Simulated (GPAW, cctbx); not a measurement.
## CdO under hydrostatic strain (PBE): the 111 structure factor

Question: how do the X-ray and electron structure factors of 111 follow the lattice constant, and does the bonding part keep its size?

CdO (Fm-3m, 8 atoms in the cube) is run at 7 fixed lattice constants; settings at the smallest: PBE, 600 eV, 9×9×9 k-points, Fermi–Dirac width 0.02 eV. All densities: GPAW, PBE, all-electron density rebuilt from PAW, static atoms, no spin–orbit coupling; “free” means superposed spherical PBE atoms. F and V are absolute values.

```csv
a (Å),d (Å),F free (e),F crystal (e),ΔF (e),V free (V),V crystal (V),Δρ at the bond midpoint (e/Å³)
4.5888,2.6493,135.17,133.89,-1.28,8.267,8.692,0.00
4.6605,2.6907,135.68,134.38,-1.30,7.973,8.400,0.00
4.7800,2.7597,136.49,135.15,-1.35,7.513,7.944,0.00
4.8421,2.7956,136.90,135.53,-1.37,7.288,7.721,0.00
4.9043,2.8315,137.30,135.90,-1.40,7.072,7.508,0.00
4.9712,2.8701,137.72,136.29,-1.43,6.848,7.287,0.00
```

**Problem.** Fit |V(111)| of the crystal against a and predict it at a = 4.7226 Å.

Take x = a − 4.8. Least squares by hand for |V| = A + B·x, n = 6: Σx = -0.05310, Σy = 47.5520, Σx² = 0.106426, Σxy = -0.8108. B = (nΣxy − ΣxΣy)/(nΣx² − (Σx)²) = -3.6800, A = (Σy − BΣx)/n = 7.8928. Residuals: +0.022, -0.006, -0.022, -0.017, -0.001, +0.024 V.

At x = -0.0774 the line gives 8.178 V.

A parabola through the same points has an x² coefficient of +1.2417 (r.m.s. residual 0.001, against 0.018 for the line) and gives 8.159 V.

The withheld run gives 8.158 V: the line misses by +0.020 and the parabola by +0.001 V, on a range of 1.405 V across the series. Its full row: a (Å) 4.7226, d (Å) 2.7266, F free (e) 136.11, F crystal (e) 134.78, ΔF (e) -1.32, V free (V) 7.730, V crystal (V) 8.158, Δρ at the bond midpoint (e/Å³) 0.00.

|V| falls by 0.176 V, or 2.2 %, for each per cent of expansion. The bonding part ΔF goes from -1.28 e at the smallest cell to -1.43 e at the largest, so it grows as the cell expands. In V it is worth +5.1 to +6.4 %.

Wall times in the study that this comes from, which may hold more runs than are used here (CdO), on shared hosts:

| program | run | level | atoms | k-mesh | cutoff | hardware | runs | wall time |
| --- | --- | --- | --- | --- | --- | --- | --- | --- |
| GPAW | SCF and density | PBE | 2 | 9×9×9 | 600 eV | 4 MPI ranks of Arm Neoverse N1 | 1 | 9.4 s |
| cctbx | structure factors | – | – | – | – | 1 thread of Arm Neoverse N1 | 7 | 0.36 to 0.62 s each |
| GPAW | SCF and density | PBE | 2 | 8×8×8 | 600 eV | 4 MPI ranks of Arm Neoverse N1 | 6 | 8.1 to 10 s each |

Each time is that of one step. Some steps read the files of earlier runs, which need not all be listed here.

[Logs are printed without paths, hosts, clocks, repeated set-up lines and the standing remarks that a program may print on its own settings, such as how far it seeks lower states.]
